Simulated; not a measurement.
Entries from a set of simulations; values are calculated unless marked as measured.

**B2Pd (built on the sites of a database entry of Ga2Pt): relaxing the cell for a phonon run**

It takes space group Fm-3m (No. 225, cubic). Conventional cell: a = 5.006 Å, b = 5.006 Å, c = 5.006 Å, α = 90.00°, β = 90.00°, γ = 90.00°. Nearest to B lie 4 Pd at 2.17 Å. Nearest to Pd lie 8 B at 2.17 Å. Farther neighbours are not listed.

| Property | Result |
| --- | --- |
| method | DFT PBEsol, scalar-relativistic, plane waves, norm-conserving pseudopotentials |
| program | unnamed code |
| settings of one run | cutoff 1115.67 eV, 12×12×12 k-mesh, Methfessel-Paxton occupations, smearing width 0.15 eV |
| cost | 4 runs, 16 s in all on 4 threads of Arm Neoverse V2, shared host (the runs of this entry) |
| notes | The structure was built from a prototype and need not be the compound’s stable phase. The starting cell was built on a prototype and not taken from a measurement, so the phase need not exist. |
| space group after relaxation (within 0.01 Å) | Fm-3m |
| lattice constant a | 5.006 Å |
| lattice constant b | 5.006 Å |
| lattice constant c | 5.006 Å |
| volume per atom | 10.5 Å³ |

The forces vanish by symmetry and the pressure is -0.003 GPa, within the tolerances set. The cell now holds 10.45 Å³/atom. The relaxation keeps the symmetry of its start, so it says nothing on stability against lower symmetry.

[Hosts, paths, dates, database ids (printed as entryN), source tags and the programs' standing remarks are cut or masked in the printed files.]
